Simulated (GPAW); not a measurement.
# Pb chain with an H atom on top of one atom: current against bias, fitted and tested on a withheld row

System: Pb chain with an H atom on top of one atom, 13 Pb and 1 H in the cell. Cell as run: a = 9.000, b = 9.000, c = 37.700 Å, angles 90.0, 90.0, 90.0°, 14 atoms. From the study “Ballistic transport through a Pb chain with an H atom on top of one atom, from relaxation to T(E)”.

Method: GPAW LCAO, PAW setups; relaxation of the junction within the symmetry of its start, lead ends held; GPAW LCAO, PAW setups; Landauer transmission from Green's functions with principal layers (ASE), zero bias (GPAW 26.7.0). Settings shared by all rows: DZP basis, PBE, grid spacing 0.2 Å, smearing width 0.1 eV, energies (-2, 2, 0.025) eV, broadening 0.0001 eV, 1×1×2 SCF mesh, 13 k-points along the leads, period 8.7 Å, temperature 300 K. The leads kept an estimated spacing and the cell its length, so the junction may be under some tension or compression. The geometry comes from the orbital basis, which tends to overbind, and kept the symmetry of the start, so a structure of lower symmetry may lie lower. The run had no spin polarisation, so a magnetic state, which chains and small molecules with open shells often have, wasn't tested. Spin-orbit coupling is left out, which matters for the heavy atoms here. The currents use the zero-bias T(E) throughout, which holds only while the bias is small against the distance to the nearest feature.

Current through one cell, from the zero-bias transmission. not self-consistent under bias; the bias window is split evenly.

The table, with one value held back:

```tsv
bias (V)	current (μA)
0.1	16.5
0.2	33.1
0.5	?
1	162.3
1.5	226.6
2	285.3
```

Q: What current should the row at bias = 0.5 V hold? Fit a suitable law to the other rows.

**Law.** With a transmission fixed at zero bias and a window split evenly, the current is odd in the bias: the first term is the conductance and the next ones follow the change of the transmission across the window. In symbols, I = c1 V + c3 V³ + c5 V⁵, with current in μA.

**Fit.** Least squares on 5 rows gives c1 = 172.161, c3 = -11.681 and c5 = 1.0738.

```tsv
bias (V)	computed	fit	computed − fit
0.1	16.5	17.20	-0.70
0.2	33.1	34.34	-1.24
1	162.3	161.55	0.75
1.5	226.6	226.97	-0.37
2	285.3	285.24	0.06
```

In this fit the linear term is a conductance of 2.22 G₀ (G₀ = 77.48 μS).

**Prediction.** At bias = 0.5 V the law predicts 84.65 μA. The computed value is 82.4 μA, 2.25 below the prediction (2.7 % of it). The row lies between fitted rows, so this is an interpolation. The miss is 3 times the rms residual of the fit, 0.74.

Run time: 68 s on 1 thread of Arm Neoverse V1, shared host (GPAW, transmission, PBE, LCAO, HPb13, 14 atoms, k-mesh 1×1×2, basis dzp, transverse mesh 1×1).

[Logs are printed without paths, hosts, clocks, repeated set-up lines and the standing remarks that a program may print on its own settings, such as how far it seeks lower states.]

[Hosts, paths, dates, database ids (printed as entryN), source tags and the programs' standing remarks are cut or masked in the printed files.]
